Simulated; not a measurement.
**Simulated STM of V(100)-c(2x2)-In, hollow site**

Wanted: filled- and empty-state images of V(100)-c(2x2)-In, hollow site.

Program: an electronic-structure code. Level of theory: plane-wave DFT, PBE, built-in PAW, in the first sound run; inputs show where later runs differ. Results are calculated unless marked as measured.

Report form: the programs' logs are mostly left out.

## (1) Starting point

The cell holds 11 atoms: 10 V and 1 In. Cell: a = 4.271 Å, b = 4.271 Å, c = 25.159 Å, α = 90.0°, β = 90.0°, γ = 90.0°. Vacuum lies along c.

## (2) Relaxation

The structure is relaxed first, because levels and dipoles at a surface follow the positions of the outer atoms.

input.yaml

```yaml
crystal:
  lattice:
    - [4.2709249584, 0.0, 0.0]
    - [0.0, 4.2709249584, 0.0]
    - [0.0, 0.0, 25.1590563938]
  atoms:
    - { symbol: V, position: [0.0, 0.0, 0.3378505087] }
    - { symbol: V, position: [0.5, 0.5, 0.3378505087] }
    - { symbol: V, position: [0.0, 0.5, 0.3978686578] }
    - { symbol: V, position: [0.5, 0.0, 0.3978686578] }
    - { symbol: V, position: [0.0, 0.0, 0.457886807] }
    - { symbol: V, position: [0.5, 0.5, 0.457886807] }
    - { symbol: V, position: [0.0, 0.5, 0.5179049562] }
    - { symbol: V, position: [0.5, 0.0, 0.5179049562] }
    - { symbol: V, position: [0.0, 0.0, 0.5779231054] }
    - { symbol: V, position: [0.5, 0.5, 0.5779231054] }
    - { symbol: In, position: [0.5, 0.0, 0.6621494913] }
kpoints:
  mp_grid: { grid: [7, 7, 1] }
hamiltonian:
  xc: pbe
scf:
  occupations: { method: fermi_dirac, width: 0.1 }
  convergence: { dr2_threshold: 1.0e-08 }
efield:
  axis: 3
  dipole_correction: true
  ramp_position: 0.97
  ramp_width: 0.06
relax:
  f_tol: 0.015
  max_steps: 90
  constraints: [{ sites: [0, 1, 2, 3] }]
output:
  write_potential: true
  write_density: true
  volumetric_format: npy
```

Launch:

```bash
$ dft run input.yaml --threads 4 --pin off --max-ram 6144MiB --backend cpu --events-out ev --progress --plain --runs-dir out
```

Wall time 74 s (4 threads of Arm Neoverse V2, shared host); peak memory 1.2 GiB; 4.8 min of CPU time.

This run has no spin polarisation, although V can carry a moment.

Step by step:

| step | energy less that of the first step (eV) | largest force component (eV/Å) |
| --- | --- | --- |
| 1 | 0.0000 | 0.7740 |
| 2 | -0.2069 | 0.5307 |
| 3 | -0.2760 | 0.0926 |
| 4 | -0.2769 | 0.0411 |
| 5 | -0.2773 | 0.0164 |
| 6 | -0.2774 | 0.0007 |

The run keeps the 8 symmetry operations that it works with, so distortions that break them were not tested.

The atoms that moved most (Å):

| atom | dx | dy | dz | length |
| --- | --- | --- | --- | --- |
| In11 | 0.000 | 0.000 | -0.377 | 0.377 |
| V9 | 0.000 | 0.000 | -0.246 | 0.246 |
| V10 | 0.000 | 0.000 | -0.246 | 0.246 |
| V7 | 0.000 | 0.000 | -0.061 | 0.061 |
| V6 | 0.000 | 0.000 | -0.050 | 0.050 |
| V5 | 0.000 | 0.000 | -0.050 | 0.050 |

Numbers from this step:

```
energy at zero smearing        : -34716.5262 eV
work function, upper face      : 4.092 eV
work function, lower face      : 3.842 eV
dipole along the normal        : -0.02518 e·Å
step between the vacuum levels : 0.2498 eV
```

The relaxation took 6 steps and lowered the energy by 0.28 eV; the largest force on the free atoms ends at 7.0e-4 eV/Å.

The work function of the upper face is 4.09 eV.

## (3) Images and spectra

This step: plane-wave DFT, PBE, built-in PAW; Tersoff-Hamann images.

In the Tersoff-Hamann model the current follows the density of the states between the Fermi level and the bias, at the tip's place. That density is a faint tail, so the mesh is dense, empty bands are added and converged tightly, and narrow windows give the spectrum.

input.yaml

```yaml
crystal:
  lattice:
    - [4.2709249584, 0.0, 0.0]
    - [0.0, 4.2709249584, 0.0]
    - [0.0, 0.0, 25.1590563938]
  atoms:
    - { symbol: V, position: [0.0, 0.0, 0.3378505087] }
    - { symbol: V, position: [0.5, 0.5, 0.3378505087] }
    - { symbol: V, position: [0.0, 0.5, 0.3978686578] }
    - { symbol: V, position: [0.5, 0.0, 0.3978686578] }
    - { symbol: V, position: [0.0, 0.0, 0.4559013295] }
    - { symbol: V, position: [0.5, 0.5, 0.4559013295] }
    - { symbol: V, position: [0.0, 0.5, 0.5154611231] }
    - { symbol: V, position: [0.5, 0.0, 0.5180591083] }
    - { symbol: V, position: [0.0, 0.0, 0.568158824] }
    - { symbol: V, position: [0.5, 0.5, 0.568158824] }
    - { symbol: In, position: [0.5, 0.0, 0.6471524765] }
kpoints:
  mp_grid: { grid: [14, 14, 1] }
hamiltonian:
  xc: pbe
scf:
  occupations: { method: fermi_dirac, width: 0.05 }
  convergence: { dr2_threshold: 1.0e-09 }
  n_extra_bands: 23
efield:
  axis: 3
  dipole_correction: true
  ramp_position: 0.97
  ramp_width: 0.06
output:
  band_densities:
    - { e_range: [-0.1, 0] }
    - { e_range: [-0.5, 0] }
    - { e_range: [-1.0, 0] }
    - { e_range: [0, 0.1] }
    - { e_range: [0, 0.5] }
    - { e_range: [0, 1.0] }
    - { e_range: [-2.0, -1.8] }
    - { e_range: [-1.8, -1.6] }
    - { e_range: [-1.6, -1.4] }
    - { e_range: [-1.4, -1.2] }
    - { e_range: [-1.2, -1.0] }
    - { e_range: [-1.0, -0.8] }
    - { e_range: [-0.8, -0.6] }
    - { e_range: [-0.6, -0.4] }
    - { e_range: [-0.4, -0.2] }
    - { e_range: [-0.2, 0.0] }
    - { e_range: [0.0, 0.2] }
    - { e_range: [0.2, 0.4] }
    - { e_range: [0.4, 0.6] }
    - { e_range: [0.6, 0.8] }
    - { e_range: [0.8, 1.0] }
    - { e_range: [1.0, 1.2] }
    - { e_range: [1.2, 1.4] }
    - { e_range: [1.4, 1.6] }
    - { e_range: [1.6, 1.8] }
    - { e_range: [1.8, 2.0] }
  band_residual_tolerance: 0.0001
  dos: { projected: true, e_range: [-5, 4] }
  write_potential: true
  write_density: true
  volumetric_format: npy
```

The job ended after 2.3 min (4 threads; peak memory 2.2 GiB).

This step gave:

| Property | Result |
| --- | --- |
| energy at zero smearing | -34716.5277 eV |
| work function, upper face | 4.122 eV |
| work function, lower face | 3.870 eV |
| dipole along the normal | -0.02549 e·Å |
| decay constant at -0.1 V | 1.259 Å⁻¹ |
| decay constant at -0.5 V | 1.214 Å⁻¹ |
| decay constant at -1 V | 1.224 Å⁻¹ |
| decay constant at +0.1 V | 1.104 Å⁻¹ |
| decay constant at +0.5 V | 1.133 Å⁻¹ |
| decay constant at +1 V | 1.016 Å⁻¹ |
| step between the vacuum levels | 0.2528 eV |

Tip height over the top atom over a1 and a2. Constant current at the density 5.114e-06 e/Å^3, sample bias +0.1 V.

Ten even steps from '0' (3.06 Å) to '9' (3.72 Å), each cell a mean:
```
666667788899999999999888776666
556667788899999999999888776665
555666778889999999998887766655
445556677888899999888877665554
444455667778888888887776655444
333445566777788888777766554433
222334455667777777776655443322
112233445566677777666554433221
011122344555666666655544322111
000112334455566666555443321100
000012234455556665555443221000
000112334455566666555443321100
001122344555666666655544322110
111223445566666666666554432211
222334455666777777766655443322
333344556677778887777665544333
444455667778888888887776655444
445556677888889998888877665554
555566778888999999988887766555
556667778899999999999887776665
566667788899999999999888776666
666677788899999999999888777666
```
Columns: a1 from 0 to 0.967; rows upwards: a2 from 0 to 0.967.

Tip height over the top atom over a1 and a2. Constant current at the density 2.757e-05 e/Å^3, sample bias +0.5 V.

Values in Å, 12 rows by 16 columns, each cell a mean:
```
3.48 3.49 3.53 3.57 3.61 3.65 3.68 3.69 3.69 3.69 3.67 3.63 3.60 3.55 3.51 3.48
3.44 3.46 3.49 3.54 3.58 3.62 3.65 3.67 3.67 3.66 3.64 3.61 3.56 3.52 3.47 3.44
3.36 3.38 3.42 3.48 3.53 3.57 3.60 3.62 3.63 3.62 3.59 3.55 3.51 3.45 3.40 3.36
3.25 3.28 3.34 3.40 3.46 3.51 3.55 3.57 3.57 3.56 3.53 3.49 3.43 3.37 3.31 3.26
3.13 3.17 3.24 3.32 3.39 3.45 3.49 3.51 3.52 3.50 3.47 3.42 3.36 3.28 3.20 3.14
3.06 3.10 3.18 3.27 3.35 3.41 3.46 3.48 3.49 3.47 3.44 3.38 3.31 3.23 3.14 3.07
3.08 3.12 3.20 3.28 3.36 3.42 3.47 3.49 3.50 3.48 3.45 3.40 3.33 3.24 3.16 3.09
3.18 3.21 3.27 3.35 3.41 3.47 3.51 3.53 3.54 3.52 3.49 3.45 3.38 3.31 3.24 3.19
3.30 3.32 3.37 3.43 3.49 3.54 3.57 3.59 3.60 3.58 3.56 3.52 3.46 3.41 3.35 3.31
3.39 3.41 3.45 3.50 3.55 3.59 3.62 3.64 3.65 3.64 3.61 3.58 3.53 3.48 3.43 3.40
3.46 3.48 3.51 3.56 3.60 3.64 3.66 3.68 3.68 3.67 3.65 3.62 3.58 3.54 3.49 3.46
3.48 3.50 3.54 3.58 3.62 3.65 3.68 3.70 3.70 3.69 3.67 3.64 3.60 3.56 3.52 3.49
```
Columns: a1 from 0 to 0.967; rows upwards: a2 from 0 to 0.967.

Tip height over the top atom over a1 and a2. Constant current at the density 1.272e-05 e/Å^3, sample bias -0.1 V.

Ten even steps from '0' (2.85 Å) to '9' (3.83 Å), each cell a mean:
```
555566778899999999999887766555
445566778899999999999887766554
444556778889999999998887765544
444556677888899999888877665544
334455667778888888887776655443
233344566677778887777666544333
222334455666777777766655443322
111223445556666666665554432211
001122334455555555555443322110
000112233444555555544433221100
000011233344445554444333211000
000112233444455555444433221100
001122334445555555554443322110
111223344555666666655544332211
222234455666677777666655443222
223344556677777777777665544332
333445566777888888877766554433
444455677788889998888777655444
444556677888999999988877665544
445566778889999999998887766554
555566778899999999999887766555
555567788899999999999888776555
```
Columns: a1 from 0 to 0.967; rows upwards: a2 from 0 to 0.967.

Tip height over the top atom over a1 and a2. Constant current at the density 5.335e-05 e/Å^3, sample bias -0.5 V.

Values in Å, 12 rows by 16 columns, each cell a mean:
```
3.39 3.42 3.49 3.58 3.65 3.71 3.75 3.78 3.79 3.77 3.74 3.68 3.62 3.54 3.46 3.40
3.34 3.38 3.45 3.53 3.61 3.67 3.71 3.74 3.75 3.73 3.70 3.64 3.58 3.50 3.42 3.36
3.26 3.30 3.37 3.45 3.53 3.59 3.64 3.66 3.67 3.65 3.62 3.57 3.50 3.42 3.34 3.28
3.16 3.20 3.27 3.36 3.43 3.50 3.54 3.57 3.57 3.56 3.52 3.47 3.40 3.32 3.24 3.18
3.05 3.09 3.16 3.25 3.32 3.39 3.43 3.46 3.46 3.45 3.41 3.36 3.29 3.21 3.13 3.07
2.99 3.03 3.10 3.18 3.26 3.32 3.37 3.40 3.40 3.39 3.35 3.30 3.22 3.14 3.06 3.01
3.01 3.05 3.12 3.20 3.28 3.34 3.39 3.41 3.42 3.40 3.37 3.31 3.24 3.16 3.08 3.02
3.09 3.13 3.20 3.29 3.36 3.43 3.47 3.50 3.50 3.49 3.45 3.40 3.33 3.25 3.17 3.11
3.21 3.25 3.32 3.40 3.48 3.54 3.58 3.61 3.62 3.60 3.57 3.51 3.44 3.36 3.28 3.22
3.30 3.34 3.41 3.49 3.57 3.63 3.67 3.70 3.70 3.69 3.65 3.60 3.53 3.45 3.37 3.31
3.37 3.40 3.47 3.56 3.63 3.69 3.74 3.76 3.77 3.75 3.72 3.67 3.60 3.52 3.44 3.38
3.39 3.43 3.50 3.58 3.66 3.72 3.76 3.79 3.79 3.78 3.74 3.69 3.62 3.55 3.47 3.41
```
Columns: a1 from 0 to 0.967; rows upwards: a2 from 0 to 0.967.

Density over a1 and a2. Constant height 3.5 Å over the top atom, sample bias -1 V.

Values in units of 1e-4 e/Å³, 12 rows by 16 columns, each cell a mean:
```
0.6 0.7 0.8 0.9 1.1 1.3 1.4 1.5 1.6 1.5 1.4 1.2 1.0 0.9 0.7 0.6
0.6 0.6 0.7 0.8 1.0 1.2 1.3 1.4 1.4 1.4 1.2 1.1 0.9 0.8 0.7 0.6
0.5 0.5 0.6 0.7 0.8 1.0 1.1 1.2 1.2 1.1 1.0 0.9 0.8 0.7 0.6 0.5
0.4 0.4 0.5 0.6 0.7 0.8 0.9 0.9 0.9 0.9 0.8 0.7 0.6 0.5 0.5 0.4
0.3 0.3 0.4 0.5 0.5 0.6 0.7 0.7 0.7 0.7 0.7 0.6 0.5 0.4 0.4 0.3
0.3 0.3 0.3 0.4 0.5 0.5 0.6 0.6 0.6 0.6 0.6 0.5 0.4 0.4 0.3 0.3
0.3 0.3 0.4 0.4 0.5 0.6 0.6 0.7 0.7 0.6 0.6 0.5 0.5 0.4 0.3 0.3
0.3 0.4 0.4 0.5 0.6 0.7 0.7 0.8 0.8 0.8 0.7 0.6 0.5 0.5 0.4 0.4
0.4 0.5 0.5 0.6 0.7 0.9 0.9 1.0 1.0 1.0 0.9 0.8 0.7 0.6 0.5 0.4
0.5 0.6 0.6 0.8 0.9 1.1 1.2 1.2 1.3 1.2 1.1 1.0 0.8 0.7 0.6 0.5
0.6 0.6 0.7 0.9 1.1 1.2 1.4 1.5 1.5 1.4 1.3 1.2 1.0 0.8 0.7 0.6
0.6 0.7 0.8 0.9 1.1 1.3 1.5 1.6 1.6 1.5 1.4 1.2 1.0 0.9 0.7 0.7
```
Columns: a1 from 0 to 0.967; rows upwards: a2 from 0 to 0.967.

Local density of states 4 A over the top atom against energy, zero at the Fermi level; values in e/(Å³ eV):

```
energy (eV)  mean over the cell  over In (atom 11)  over V (atom 9)
      -1.90              1.1e-5             1.8e-5           9.9e-6
      -1.70              1.4e-5             2.4e-5           1.2e-5
      -1.50              1.6e-5             2.7e-5           1.4e-5
      -1.30              9.2e-6             1.8e-5           8.0e-6
      -1.10              6.1e-6             1.1e-5           5.3e-6
      -0.90              1.1e-5             2.1e-5           9.7e-6
      -0.70              1.5e-5             2.6e-5           1.4e-5
      -0.50              1.5e-5             2.3e-5           1.4e-5
      -0.30              3.1e-5             5.6e-5           2.7e-5
      -0.10              4.3e-5             9.1e-5           3.4e-5
      -0.05              3.6e-5             8.2e-5           2.7e-5
       0.05              1.7e-5             2.6e-5           1.6e-5
       0.10              1.6e-5             2.6e-5           1.5e-5
       0.30              1.2e-5             1.6e-5           1.3e-5
       0.50              4.9e-5             7.4e-5           4.7e-5
       0.70              3.1e-5             5.7e-5           2.8e-5
       0.90              9.6e-5             1.7e-4           8.3e-5
       1.10              3.0e-4             4.3e-4           2.7e-4
       1.30              3.6e-4             5.7e-4           3.2e-4
       1.50              3.8e-4             7.0e-4           3.3e-4
       1.70              8.3e-5             1.2e-4           7.7e-5
       1.90              8.6e-5             1.5e-4           7.6e-5
```

States from 0 to 0.1 eV. Table of planar mean of the window's density by height over the top atom:

```csv
height over the top atom (Å),planar mean of the window's density (e/Å³)
1.50,3.8e-4
1.75,2.2e-4
2.00,1.3e-4
2.25,7.7e-5
2.50,4.5e-5
2.75,2.6e-5
3.00,1.5e-5
3.25,8.8e-6
3.50,5.1e-6
3.75,3.0e-6
4.00,1.7e-6
4.25,9.8e-7
4.50,5.6e-7
4.75,3.2e-7
5.00,1.8e-7
5.25,1.0e-7
5.50,6.0e-8
5.75,3.4e-8
6.00,1.9e-8
6.25,1.1e-8
6.50,6.2e-9
6.75,3.4e-9
7.00,1.9e-9
```

Projected DOS per atom over height of the atomic layer and energy from the Fermi level. Layers: V2 V2 V2 V2 V2 In from below.

Ten even steps from '_' (0.04 states/eV) to '@' (3.42 states/eV), each cell a mean:
```
--######--__
--==--::..__
%%==::::==--
**::--..==--
++..::__==..
@@::::::##--
##--::::++--
++------==--
**--======::
**++******..
==++++++==__
----..::--..
--==::----..
====------..
::--==----..
..::--::..__
__......____
____________
____________
____________
____________
__________..
```
Columns: height of the atomic layer (Å) from 8.5 to 16.3 (not evenly spaced); rows upwards: energy from the Fermi level (eV) from -4.97 to 2.24.

Band density in the ca plane at fractional y = 0.000, with atoms of V and In within 0.2 Å of it.

Ten steps, logarithmic in the rise over the least value, from '0' (0.00 Å⁻³) to '9' (0.18 Å⁻³), each cell a mean:
```
34788631125775333489964322211000000000000000
33566422124554333466664333221100000000000000
23333332233322333333444333332100000000000000
22222345543222345433333222333210000000000000
22222257752222467643221133233210000000000000
22222158851222478643221143233210000000000000
22222356653222466533322122233210000000000000
22233333333222334333333323332210000000000000
23444322223333323345554333322100000000000000
34677531124665333478864332211000000000000000
35799741126886433489963222111000000000000000
```
Columns run along c (16.0 Å, from fractional 0.29 to 0.93 of the cell), rows up along a (4.3 Å). Atoms in or near the plane, at fractional coordinates: V at (0.34, 0.00), V at (0.40, 0.50), V at (0.46, 0.00), V at (0.52, 0.50), V at (0.57, 0.00), In at (0.65, 0.50).

Band density in the ca plane at fractional y = 0.000, with atoms of V and In within 0.2 Å of it.

Ten steps, logarithmic in the rise over the least value, from '0' (0.00 Å⁻³) to '9' (0.68 Å⁻³), each cell a mean:
```
35799742236886333479863222111000000000000000
34566533335665333466653322221100000000000000
22334443444443333444443323332100000000000000
22223356654333456543332212333210000000000000
12222268863333578743321133233210000000000000
12222169962233589742221133233210000000000000
22222367764333577643332122233210000000000000
22233344544333444444333222332110000000000000
23455433334554333445543322221100000000000000
34688642235776333478763222211000000000000000
35899742226996333479963222111000000000000000
```
Columns run along c (16.0 Å, from fractional 0.29 to 0.93 of the cell), rows up along a (4.3 Å). Atoms in or near the plane, at fractional coordinates: V at (0.34, 0.00), V at (0.40, 0.50), V at (0.46, 0.00), V at (0.52, 0.50), V at (0.57, 0.00), In at (0.65, 0.50).

(Continued in part 2 of 2.)

[Logs are printed without paths, hosts, clocks, repeated set-up lines and the standing remarks that a program may print on its own settings, such as how far it seeks lower states.]

[Hosts, paths, dates, database ids (printed as entryN), source tags and the programs' standing remarks are cut or masked in the printed files.]
